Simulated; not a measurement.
Entries from a set of simulations; values are calculated unless marked as measured.

```cif
data_te2mo
_symmetry_space_group_name_H-M 'P 1'
_symmetry_Int_Tables_number 1
_cell_length_a 3.4910
_cell_length_b 3.4910
_cell_length_c 31.0000
_cell_angle_alpha 90.000
_cell_angle_beta 90.000
_cell_angle_gamma 120.000
_cell_volume 327.19
loop_
_atom_site_label
_atom_site_type_symbol
_atom_site_fract_x
_atom_site_fract_y
_atom_site_fract_z
_atom_site_occupancy
Mo1 Mo 0.33333 0.66667 0.32258 1
Te2 Te 0.66667 0.33333 0.38076 1
Te3 Te 0.66667 0.33333 0.26441 1
_calc_subject 'Lattice dynamics of Te2Mo monolayer (2H)'
_calc_method 'DFT PBEsol, scalar-relativistic, plane waves, PAW'
_calc_program 'unnamed code'
_calc_settings_of_one_run 'cutoff 420 eV, 12×12×1 k-mesh, 6×6×1 q-mesh, fixed occupations'
_calc_cost '2 runs, 16 min in all on 8 threads of Arm Neoverse V2, shared host (the runs of this entry)'
_calc_notes 'Values taken over the cell’s volume include its vacuum. The program’s warnings: phonon interpolation lacks quadrupole term and symmetry narrowed by fft grid. In a sheet or slab the interpolated bending branch near Γ is rough, since the rotational sum rule isn’t imposed. Spin-orbit coupling is left out, which can matter for the heavy elements here. The starting cell was built on a prototype and not taken from a measurement. These are harmonic frequencies at zero temperature: anharmonic shifts, linewidths and thermal expansion are left out.'
_calc_space_group_within_0p01_a 'P-6m2'
_calc_area_per_atom '3.52 Å²'
_calc_gap_on_the_k_mesh '1.20 eV'
_calc_highest_optical_mode_at_the_zone_centre_no_lo_to_term '295 cm⁻¹'
_calc_lowest_optical_zone_centre_mode '118 cm⁻¹'
_calc_largest_born_charge_third_of_the_trace '-2.26 e'
_calc_lowest_mode_on_the_q_mesh_acoustic_modes_at_gamma_apart '28.6 cm⁻¹'
_calc_highest_frequency_on_the_path_or_at_a_solved_wavevector '295 cm⁻¹'
_calc_zero_point_energy_per_atom '29.6 meV'
_calc_heat_capacity_at_300_k '23.5 J/(mol atoms K)'
_calc_vibrational_entropy_at_300_k '35.8 J/(mol atoms K)'
_calc_imaginary_modes_on_the_6x6x1_q_mesh 'none'
```

[Logs are printed without paths, hosts, clocks, repeated set-up lines and the standing remarks that a program may print on its own settings, such as how far it seeks lower states.]

[Hosts, paths, dates, database ids (printed as entryN), source tags and the programs' standing remarks are cut or masked in the printed files.]
